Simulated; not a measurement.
# Which site? a vacancy of Zr in fluorite-type ZrO2, displaced supercell (96 atoms), part 2 of 2

At which site of fluorite-type ZrO2, displaced supercell (96 atoms) does a vacancy of Zr cost least, and what about the site decides it?

Kohn-Sham DFT, PBE, PAW (set soft_2), plane waves.

The cell: 32 Zr and 64 O. The Brillouin zone is sampled at Γ only, in a cell whose shortest periodic width is 10 Å.

So far. Step 2 (Single point at the start): The r.m.s. force at the start is 1.6 eV/Å. Step 3 (Relaxation): The relaxation converged after 7 steps, 19.1 eV below its start, with a largest force component of 0.049 eV/Å.

## Step 4: Single point at the relaxed geometry

One more single point at the end of the walk gives the fuller output and checks the residual forces.

input.yaml reads:

```yaml
crystal:
  lattice:
    - [10.14, 0.0, 0.0]
    - [0.0, 10.14, 0.0]
    - [0.0, 0.0, 10.14]
  atoms:
    - { symbol: Zr, position: [7.0e-05, 0.99808, 0.99835] }
    - { symbol: O, position: [0.12356, 0.12192, 0.14592] }
    - { symbol: O, position: [0.37405, 0.37265, 0.39592] }
    - { symbol: Zr, position: [3.0e-05, 0.24809, 0.24843] }
    - { symbol: O, position: [0.1237, 0.37418, 0.35095] }
    - { symbol: O, position: [0.37391, 0.12348, 0.10097] }
    [... 84 atom lines left out ...]
    - { symbol: Zr, position: [0.75017, 0.49808, 0.74831] }
    - { symbol: O, position: [0.87664, 0.62223, 0.85092] }
    - { symbol: O, position: [0.62646, 0.87274, 0.6009] }
    - { symbol: Zr, position: [0.7501, 0.74802, 0.49842] }
    - { symbol: O, position: [0.87664, 0.87383, 0.64567] }
    - { symbol: O, position: [0.62637, 0.62332, 0.89578] }
kpoints:
  mp_grid: { grid: [1, 1, 1] }
hamiltonian:
  xc: pbe
scf:
  occupations: { method: fixed }
output:
  forces: true
  stress: true
  populations: intrinsic
  dos:
    method: { smearing: { sigma: 0.08 } }
    de: 0.1
    projected: { site_lists: { O: [O], Zr: [Zr] } }
  eigenvalues: true
  write_density: true
  write_potential: true
  volumetric_format: npy
  elf: true
```

On the command line:

```
$ dft run input.yaml --threads 4 --pin off --max-ram 8192MiB --backend cpu --events-out ev --progress --plain --runs-dir out
```

Numbers of over 12 decimals in the logs are rounded to 6 here.

Log:

```text
[...]
Crystal: 96 atoms, lattice volume = 1042.591 Å³
Basis set: ecut = 420 eV, 20341 PW (Γ), exchange–correlation on 144×144×144 points (8 copies of the dense FFT grid, shifted against one another)
Bands: 480, of which v1, the nominal top of the filled ones, is band 384 counted from 1 (383 counted from 0)
Symmetry: 1 space group operations
[...]
k-points: 1
[...]
SCF iter   1: F=—  HF=-170361.991646 eV  |F-HF|=—  |Δ(HF+E_count)|=         —  Δρ=3.71e-3  dr2=5.10e-2  ethr=1.77e-3  ⟨swp⟩=5.0  Hψ=1592  notcnv=0  defer=91
[...]
SCF iter   8: F=-170361.988680 eV  HF=-170361.988680 eV  |F-HF|=5.38e-9  |Δ(HF+E_count)|=   7.11e-8  Δρ=9.48e-7  dr2=1.01e-8  ethr=1.30e-11  ⟨swp⟩=17.0  Hψ=3345  notcnv=0
SCF 1 converged in 8 iterations: F = -170361.988680 eV  dr2 = 1.01e-8
[...]
SCF converged after 8 iterations
Free energy (F): -170361.988680 eV
[...]
Internal energy: -170361.988680 eV  (E = F + TS)
E sigma→0 (E₀):  -170361.988680 eV
Fermi energy:    11.880191 eV
[...]
--- Forces (eV/Å), atoms counted from 1 ---
  atom   1  Zr     0.00109075     0.00273423     0.00821007
  atom   2  O     -0.01026415    -0.00978411    -0.01145747
  atom   3  O      0.02264457     0.02636241    -0.00315750
  atom   4  Zr    -0.00078088     0.00288905     0.00221403
  atom   5  O     -0.01014317     0.00578304    -0.00415338
  atom   6  O      0.02918195    -0.03521603    -0.00080405
  atom   7  Zr     0.00875557    -0.00554053     0.00533406
  atom   8  O      0.00245748    -0.01624474     0.00804126
  atom   9  O     -0.02748791     0.02569299     0.00223372
  atom  10  Zr    -0.00277436     0.01156475    -0.00997699
  atom  11  O     -0.00012318     0.00848733    -0.00735984
  atom  12  O     -0.04242333    -0.04886437     0.00439426
  atom  13  Zr     0.00191716    -0.00545083    -0.02036883
  atom  14  O      0.00210168    -0.02749127    -0.00035862
[...]
atom  95  O     -0.00423812     0.03615359     0.01648145
  atom  96  O     -0.02483556    -0.02789945    -0.00143105
  max |Σ_I F_I| component: 3.99e-5 eV/Å
--- Stress (GPa, compression-positive) ---
        9.647379       0.001171       0.003619
        0.001171       9.638235      -0.000360
        0.003619      -0.000360      16.655838
  P = ⅓ Tr σ = 11.9805 GPa (119.805 kbar)
--- Band table (eV) ---
[...]
--- intrinsic populations: 96 sites ---
  site symbol       q [e]
     0     Zr     10.5542
     1      O      6.7197
     2      O      6.7196
[...]
95      O      6.7198
  spilling = 0.000000 (of n_electrons = 768.000000)
```

Wall time 26 s (4 threads of Intel Xeon Platinum 8175M at 2.50GHz (Skylake/Cascade Lake), shared host); peak memory 1.7 GiB.

Read from the output:

```yaml
free_energy: -170361.9887 eV
free_energy_per_atom: -1774.6040 eV/atom
scf_cycles: 8
pressure: 11.98 GPa
r_m_s_force_component: 0.01762 eV/Å
longest_force: 0.06486 eV/Å
fermi_energy: 11.88 eV
spacing_of_highest_filled_and_lowest_empty_level: 3.882 eV
```

Intrinsic-atomic-orbital charges by element:

| element | coordination | atoms | mean charge (e) | spread | least | most |
| --- | --- | --- | --- | --- | --- | --- |
| O | all | 64 | -0.720 | 2.0e-4 | -0.720 | -0.719 |
| Zr | all | 32 | 1.44 | 0.0045 | 1.43 | 1.45 |

Density of states as counts of states in windows of 1 eV (from the Fermi level), total and the larger projections:

| from (eV) | to (eV) | total | O p | Zr d |
| --- | --- | --- | --- | --- |
| -10 | -6 | 0.0 | 0.0 | 0.0 |
| -6 | -5 | 6.2 | 4.0 | 1.7 |
| -5 | -4 | 76.4 | 54.2 | 19.4 |
| -4 | -3 | 53.5 | 36.8 | 14.7 |
| -3 | -2 | 98.3 | 82.7 | 9.3 |
| -2 | -1 | 70.5 | 60.4 | 7.4 |
| -1 | 0 | 74.7 | 69.0 | 4.1 |
| 0 | 1 | 4.4 | 4.2 | 0.1 |
| 1 | 3 | 0.0 | 0.0 | 0.0 |
| 3 | 4 | 2.0 | 0.0 | 2.0 |
| 4 | 5 | 60.0 | 4.2 | 54.1 |

The curve was stored every 0.100 eV, coarse against its broadening of 0.08 eV, so these counts are rough.

With fixed occupations the program's Fermi level is the highest filled level; weight inside the gap is the broadening of levels at its edges.

Between -26 and -10 eV lie 306 more states.

The stored curve holds about 690 of the 768 electrons; the rest, give or take the few that broadening carries across the Fermi level, lie in deeper levels below its range.

The levels nearest the highest filled one (over half full), pooled over k-points and spins:

| level less the highest filled one (eV) | occupation |
| --- | --- |
| -0.103 | 2 |
| -0.0763 | 2 |
| -0.0029 | 2 |
| -0.002 | 2 |
| -6.0e-4 | 2 |
| 0 | 2 |
| 3.88 | 0 |
| 4.33 | 0 |
| 4.33 | 0 |
| 4.34 | 0 |
| 4.34 | 0 |
| 4.49 | 0 |

Valence density in the ac plane at fractional y = 0.122, with atoms of O within 0.2 Å of it. It is the smooth field of the valence electrons, not physical close to the nuclei.

Ten even steps from '0' (0.1 e/Å³) to '9' (6.7 e/Å³), each cell a mean:
```
0001100000000000011000000000
0036610000110000375200001100
0049820002651000498200026510
0013310004982000133100049820
0000000002431000000000024310
0000000000000000000000000000
0001100000000000011000000000
0037510000100000375100001000
0159720003651000497200036510
0013300015972000132000059720
0000000002431000000000024310
0000000000000000000000000000
0001100000000000011000000000
0036510000110000375100001100
0049820002651000498200036510
0013310004982000133100049820
0000000002431000000000024310
0000000000000000000000000000
0001100000000000011000000000
0037510000110000375100001100
0149720003651000497200036510
0023300014972000143000059720
0000000002431000000000024310
0000000000000000000000000000
```
Columns run along a (10.1 Å), rows up along c (10.1 Å). Atoms in or near the plane, at fractional coordinates: O at (0.12, 0.15), O at (0.37, 0.10), O at (0.38, 0.35), O at (0.13, 0.40), O at (0.12, 0.65), O at (0.37, 0.60), O at (0.38, 0.85), O at (0.13, 0.90), O at (0.62, 0.15), O at (0.87, 0.10), O at (0.88, 0.35), O at (0.63, 0.40), O at (0.62, 0.65), O at (0.87, 0.60) and more.

ELF in the ac plane at fractional y = 0.122, with atoms of O within 0.2 Å of it. It is the smooth field of the valence electrons, not physical close to the nuclei.

Ten even steps from '_' (0.04) to '@' (0.80), each cell a mean:
```
__::##%%%%++..______....______::##%%%%++..______....____
..##@@%%%%@@==__::**%%%%++....**@@%%%%@@==__::**%%%%++..
..##@@++##@@==..**@@%%@@@@==..##@@++##@@++..**@@%%@@@@==
__++@@@@@@%%::..##@@++##@@++..++@@@@@@%%--..##@@++##@@++
__..--++++::____++@@@@@@%%--__..--++++::____++@@@@@@%%--
____......______..==++++--______......______..==++++--__
__--##%%%%++..______....______--##%%%%++..______....____
..##@@%%@@@@--__::##%%%%==....##@@##@@@@==__::##%%%%++__
..%%@@++##@@==..##@@%%@@@@--..##@@++##@@==..##@@%%@@@@--
__++@@@@@@%%::..%%@@++##@@==..++@@@@@@%%::..%%@@++##@@==
__..==++++::__..**@@@@@@%%--__..==++++::____**@@@@@@%%--
____......______..==**++::______......______..==++++--__
__--**%%%%++..____......______::##%%%%++..____......____
..##@@%%%%@@==__::**%%%%++....**@@##%%@@==__::**%%%%++..
..##@@++##@@==..**@@%%@@@@--..##@@++##@@++..**@@%%@@@@==
__++@@@@@@%%::..##@@++##@@++..++@@@@@@%%--..##@@++**@@++
__..--++++::____++@@@@@@%%--____--++++::____++@@@@@@%%--
____......______..==**++--______......______..==++++--__
__--##%%%%++..____......______--##%%%%++..____......____
..##@@##%%@@--__::**%%##==....##@@##@@@@==__::##%%##++..
..%%@@++##@@==..**@@%%@@@@--..##@@++##@@==..##@@%%@@@@--
__++@@@@@@%%::..%%@@++##@@==..++@@@@@@%%::..%%@@++##@@==
__..==++++::__..**@@@@@@%%--__..==++==::____**@@@@@@%%--
______....______..==**++::________....______..==**++::__
```
Columns run along a (10.1 Å), rows up along c (10.1 Å). Atoms in or near the plane, at fractional coordinates: O at (0.12, 0.15), O at (0.37, 0.10), O at (0.38, 0.35), O at (0.13, 0.40), O at (0.12, 0.65), O at (0.37, 0.60), O at (0.38, 0.85), O at (0.13, 0.90), O at (0.62, 0.15), O at (0.87, 0.10), O at (0.88, 0.35), O at (0.63, 0.40), O at (0.62, 0.65), O at (0.87, 0.60) and more.

Filled and empty levels are parted by 3.88 eV at Γ alone; the mesh holds the band edges only if they fold onto it, so the gap at this level can be narrower or closed, while semilocal functionals tend to narrow gaps against experiment. Mean intrinsic-atomic-orbital charges: O -0.72, Zr +1.44 e. The largest share in the top eV of filled states is O p (94 % of the projected weight), and in the lowest eV of empty states Zr d (93 % of the projected weight).

## Step 5: Vacancy of Zr, site Zr10

The site has 8 bonded neighbours (O8) at 2.21 Å on average, by cutoffs that count no bonds between two metal atoms or like ions. The change is made in the relaxed cell and the atoms are relaxed again, with spin allowed.

input.yaml reads:

```yaml
crystal:
  lattice:
    - [10.14, 0.0, 0.0]
    - [0.0, 10.14, 0.0]
    - [0.0, 0.0, 10.14]
  atoms:
    [... atom lines 1 to 6 left out ...]
    - { symbol: Zr, position: [0.25007, 0.99807, 0.24836] }
    - { symbol: O, position: [0.3765, 0.1221, 0.3509] }
    - { symbol: O, position: [0.12617, 0.37248, 0.10096], spin: 0.6 }
    - { symbol: O, position: [0.37652, 0.37409, 0.14598], spin: 0.6 }
    - { symbol: O, position: [0.1262, 0.12374, 0.39585] }
    - { symbol: Zr, position: [5.0e-05, 0.99805, 0.49849] }
    - { symbol: O, position: [0.12352, 0.12205, 0.64585] }
    [... atom lines 14 to 95 left out ...]
magnetization:
  spin_polarized: true
kpoints:
  mp_grid: { grid: [1, 1, 1] }
hamiltonian:
  xc: pbe
scf:
  occupations: { method: fermi_dirac, width: 0.025 }
  lower_state_search: "off"
output:
  forces: true
  eigenvalues: true
relax:
  f_tol: 0.05
  max_steps: 90
```

Log:

```text
[...]
Crystal: 95 atoms, lattice volume = 1042.591 Å³
Basis set: ecut = 420 eV, 20341 PW (Γ), exchange–correlation on 144×144×144 points (8 copies of the dense FFT grid, shifted against one another)
Bands: 476, of which v1, the nominal top of the filled ones, is band 378 counted from 1 (377 counted from 0)
Symmetry: 1 space group operations
[...]
k-points: 1
[...]
Starting moments: Σ|m| = 4.8 μB on 8 of 95 sites
[...]
SCF iter   1: F=—  HF=-166172.480104 eV  |F-HF|=—  |Δ(HF+E_count)|=         —  Δρ=4.11e-2 (↑3.53e-2 ↓4.11e-2)  dr2=7.28e1  dr2_m=1.33e0  M=4.000 μB ∫|m|=4.598 μB  β_m=0.30  ethr=3.10e-3  ⟨swp⟩=6.0  Hψ=3485  notcnv=0  defer=92
[...]
spin=Collinear: Resta preconditioning applied to the charge; magnetization (m = ρ↑ − ρ↓) channel mixes plain (no charge-response kernel on spin).
SCF iter   2: F=—  HF=-166163.795623 eV  |F-HF|=—  |Δ(HF+E_count)|=    8.68e0  Δρ=2.37e-2 (↑2.14e-2 ↓2.37e-2)  dr2=1.95e1  dr2_m=4.28e-1  M=4.000 μB ∫|m|=4.446 μB  β_m=0.30  ethr=3.10e-3  ⟨swp⟩=2.0  Hψ=1501  notcnv=0  defer=182
SCF iter   3: F=—  HF=-166162.047270 eV  |F-HF|=—  |Δ(HF+E_count)|=    1.75e0  Δρ=1.65e-2 (↑1.32e-2 ↓1.65e-2)  dr2=6.42e0  dr2_m=3.56e-1  M=4.000 μB ∫|m|=4.455 μB  β_m=0.30  ethr=2.57e-3  ⟨swp⟩=2.0  Hψ=1107  notcnv=0  defer=182
[...]
SCF iter   7: F=—  HF=-166162.050781 eV  |F-HF|=—  |Δ(HF+E_count)|=   5.73e-2  Δρ=2.34e-3 (↑2.01e-3 ↓2.34e-3)  dr2=4.16e-2  dr2_m=3.66e-2  M=4.000 μB ∫|m|=4.438 μB  β_m=0.30  ethr=1.06e-5  ⟨swp⟩=2.5  Hψ=1216  notcnv=0  defer=182
[...]
spin-set hold released at iteration 7 (site moments contracting): the magnetisation degrees of freedom join the quasi-Newton model from the next iteration; the mixer history was flushed
SCF iter   8: F=—  HF=-166162.069658 eV  |F-HF|=—  |Δ(HF+E_count)|=   1.89e-2  Δρ=2.04e-3 (↑1.51e-3 ↓2.04e-3)  dr2=3.02e-2  dr2_m=2.47e-2  M=4.000 μB ∫|m|=4.443 μB  β_m=0.39  ethr=5.50e-6  ⟨swp⟩=2.0  Hψ=1386  notcnv=0  defer=182
SCF iter   9: F=—  HF=-166162.083140 eV  |F-HF|=—  |Δ(HF+E_count)|=   1.35e-2  Δρ=1.73e-3 (↑1.11e-3 ↓1.73e-3)  dr2=3.17e-2  dr2_m=1.44e-2  M=4.000 μB ∫|m|=4.446 μB  β_m=0.23  ethr=4.00e-6  ⟨swp⟩=2.0  Hψ=1210  notcnv=0  defer=182
[...]
SCF iter  13: F=—  HF=-166162.099186 eV  |F-HF|=—  |Δ(HF+E_count)|=   5.72e-5  Δρ=7.98e-5 (↑3.20e-5 ↓7.98e-5)  dr2=9.01e-5  dr2_m=1.16e-5  M=4.000 μB ∫|m|=4.456 μB  β_m=0.48  ethr=3.04e-8  ⟨swp⟩=2.0  Hψ=1209  notcnv=0  defer=182
SCF iter  14: F=-166162.099204 eV  HF=-166162.099192 eV  |F-HF|=1.25e-5  |Δ(HF+E_count)|=   5.88e-6  Δρ=2.84e-5 (↑1.57e-5 ↓2.84e-5)  dr2=1.19e-5  dr2_m=1.60e-6  M=4.000 μB ∫|m|=4.455 μB  ethr=8.27e-9  ⟨swp⟩=13.0  Hψ=4248  notcnv=0
SCF 1 converged in 14 iterations: F = -166162.099204 eV  dr2 = 1.19e-5
[...]
relax step   1: F+E_penalty+E_count = -166162.09920399 eV  Δ(F+E_penalty+E_count) = +0.000e0 eV  max|allowed force component| = 9.793e-1 eV/Å  Δτ_max = 0.0000 Å  (14 SCF iters, dr2 threshold 6.25e-5 eV, accepted)
[...]
relax step   2: F+E_penalty+E_count = -166162.57044700 eV  Δ(F+E_penalty+E_count) = -4.712e-1 eV  max|allowed force component| = 4.430e-1 eV/Å  Δτ_max = 0.1337 Å  (7 SCF iters, dr2 threshold 5.99e-5 eV, accepted)
[...]
relax step   3: F+E_penalty+E_count = -166162.68965408 eV  Δ(F+E_penalty+E_count) = -1.192e-1 eV  max|allowed force component| = 1.288e-1 eV/Å  Δτ_max = 0.0541 Å  (7 SCF iters, dr2 threshold 1.23e-5 eV, accepted)
[...]
relax step   4: F+E_penalty+E_count = -166162.70737074 eV  Δ(F+E_penalty+E_count) = -1.772e-2 eV  max|allowed force component| = 1.465e-1 eV/Å  Δτ_max = 0.0523 Å  (11 SCF iters, accepted)
[...]
relax step   5: F+E_penalty+E_count = -166162.73232401 eV  Δ(F+E_penalty+E_count) = -2.495e-2 eV  max|allowed force component| = 4.597e-2 eV/Å  Δτ_max = 0.0128 Å  (9 SCF iters, accepted)
SCF converged after 9 iterations
Magnetization: 3.9999 μB (380.0000 up, 376.0000 down)
Absolute magnetization: 4.4960 μB (∫|ρ↑−ρ↓|, with the PAW one-centre terms)
[...]
Per-site moments (μB) at R_I (Å): [(-0.00848674, 0.860276), (0.138229, 0.842331), (0.045850, 0.846629), (-0.00249343, 0.842331), (0.100865, 0.860679), [...]
Free energy (F): -166162.732324 eV
[...]
Internal energy: -166162.732244 eV  (E = F + TS)
E sigma→0 (E₀):  -166162.732284 eV
Entropy (-TS):   -0.000080 eV (-0.001 meV/atom)
Fermi energy:    11.693125 eV
[...]
Σ components = -166162.732324   (vs F -166162.732324, Δ=0.00e0)
--- Forces (eV/Å), atoms counted from 1 ---
  atom   1  Zr    -0.00062335    -0.00090074    -0.01284324
  atom   2  O     -0.00692502    -0.00649437     0.00653198
  atom   3  O     -0.00804970    -0.00943233     0.00754077
  atom   4  Zr    -0.00486847     0.02350633     0.02477741
[...]
atom  95  O      0.00981553     0.01523285     0.00614621
  max |Σ_I F_I| component: 1.14e-4 eV/Å
--- Band table (eV) ---
[...]
--- Relaxed structure (5 steps of the walk, 5 accepted, 0 SCFs on fresh bases) ---
  F+E_penalty+E_count = -166162.73232401 eV   max|allowed force component| = 4.597e-2 eV/Å
  atoms:
    - { symbol: Zr, position: [0.00126624, 0.999224, 0.999499] }
    - { symbol: O, position: [0.113576, 0.111602, 0.144732] }
    - { symbol: O, position: [0.373779, 0.372179, 0.397032] }
    - { symbol: Zr, position: [0.000711368, 0.244732, 0.245195] }
[...]
- { symbol: O, position: [0.626286, 0.623500, 0.895550] }
```

It took 3.3 min on 4 threads; peak memory 2.8 GiB.

The relaxation converged after 5 steps, 0.633 eV below its start, with a largest force component of 0.046 eV/Å.

The surroundings of the place of the removed atom, after relaxation: 10 atoms, nearest first, with positions taken from that point. Atoms keep their numbers of the cell before the removal, where the removed atom was number 10.

| atom | x | y | z | distance (Å) | bonds | moment (μB) |
| --- | --- | --- | --- | --- | --- | --- |
| O6 | 1.27 | -1.28 | 1.10 | 2.11 | 3 | 0.53 |
| O9 | -1.27 | 1.28 | 1.10 | 2.11 | 3 | 0.53 |
| O24 | -1.27 | -1.28 | -1.10 | 2.11 | 3 | 0.53 |
| O15 | 1.27 | 1.28 | -1.10 | 2.12 | 3 | 0.53 |
| O2 | -1.38 | -1.38 | 1.48 | 2.46 | 3 | 0.14 |
| O11 | 1.38 | 1.38 | 1.48 | 2.46 | 3 | 0.14 |
| O20 | 1.38 | -1.38 | -1.49 | 2.46 | 3 | 0.14 |
| O17 | -1.38 | 1.38 | -1.49 | 2.46 | 3 | 0.14 |
| Zr52 | 2.53 | 0.03 | 2.50 | 3.56 | 8 | 0.00 |
| Zr4 | -2.53 | -0.03 | 2.50 | 3.56 | 8 | 0.00 |

The column of bonds counts only the pairs O-Zr within 2.82 Å; other neighbours, such as metal atoms beside each other in a compound, aren't counted, and periodic images can show an atom twice.

The largest move is 0.15 Å, by O11.

## Step 6: Vacancy of Zr, site Zr61

The site has 8 bonded neighbours (O8) at 2.20 Å on average. 

Input and log are left out; they have the form of those shown for this kind of step.

The job ended after 5.5 min (4 threads of Intel Xeon Platinum 8175M at 2.50GHz (Skylake/Cascade Lake), shared host; peak memory 2.8 GiB; 21 min of CPU time).

The relaxation converged after 8 steps, 0.774 eV below its start, with a largest force component of 0.038 eV/Å.

The surroundings of the place of the removed atom, after relaxation: 10 atoms, nearest first, with positions taken from that point. Atoms keep their numbers of the cell before the removal, where the removed atom was number 61.

| atom | x | y | z | distance (Å) | bonds | moment (μB) |
| --- | --- | --- | --- | --- | --- | --- |
| O18 | -1.26 | 1.26 | 1.10 | 2.10 | 3 | 0.55 |
| O27 | -1.26 | -1.26 | -1.10 | 2.10 | 3 | 0.55 |
| O60 | 1.26 | 1.27 | -1.10 | 2.10 | 3 | 0.55 |
| O93 | 1.27 | -1.27 | 1.10 | 2.10 | 3 | 0.55 |
| O47 | -1.40 | -1.40 | 1.48 | 2.47 | 3 | 0.13 |
| O77 | 1.40 | -1.40 | -1.48 | 2.47 | 3 | 0.13 |
| O8 | -1.40 | 1.40 | -1.48 | 2.47 | 3 | 0.13 |
| O62 | 1.40 | 1.40 | 1.48 | 2.48 | 3 | 0.13 |
| Zr19 | -2.53 | -0.03 | 2.51 | 3.56 | 8 | 0.00 |
| Zr76 | 0.03 | -2.53 | -2.51 | 3.56 | 8 | 0.00 |

The column of bonds counts only the pairs O-Zr within 2.82 Å; other neighbours, such as metal atoms beside each other in a compound, aren't counted, and periodic images can show an atom twice.

The largest move is 0.21 Å, by O47.

## Step 7: The sites compared

All these cells hold the same atoms, so their energies can be compared with no chemical potential.

| site | neighbours | mean distance (Å) | atoms within 6 Å | energy over the best site (eV) | before relaxation (eV) | gain on relaxing (eV) | moment (μB) |
| --- | --- | --- | --- | --- | --- | --- | --- |
| Zr61 | O8 | 2.20 | 74 | 0.00 | 0.12 | 0.77 | 4.0 |
| Zr10 | O8 | 2.21 | 74 | 0.02 | 0.00 | 0.63 | 4.0 |

Neighbours are those of the relaxed host within 2.82 Å (O-Zr); other pairs aren't counted.

## Step 8: What came out

The cheapest site is Zr61 (8 neighbours, O8); the dearest, Zr10 (8 neighbours, O8), costs 0.025 eV more, a spread under the thermal energy at room temperature. Relaxation changes the order: the best site before relaxing was Zr10.

Caveats: Defects are neutral and interact with their images. The reference ran with fixed occupations, but 2 of the 2 defect cells with fermi-dirac smearing of 0.025 eV, spin polarised. In the spin-polarised runs the search for a state of lower energy was switched off. Only 2 of the 32 Zr sites were tried; unless symmetry makes the others alike to these, a cheaper one may exist. A local or semilocal functional tends to spread out the unpaired spin of such defects. The stress is far from hydrostatic: its diagonal is 9.6, 9.6, 16.7 GPa, compression counted positive. The pressure of 12 GPa says that the cell would expand at this level of theory.

The DFT runs together took 11 min of wall time.

[Logs are printed without paths, hosts, clocks, repeated set-up lines and the standing remarks that a program may print on its own settings, such as how far it seeks lower states.]

[Hosts, paths, dates, database ids (printed as entryN), source tags and the programs' standing remarks are cut or masked in the printed files.]
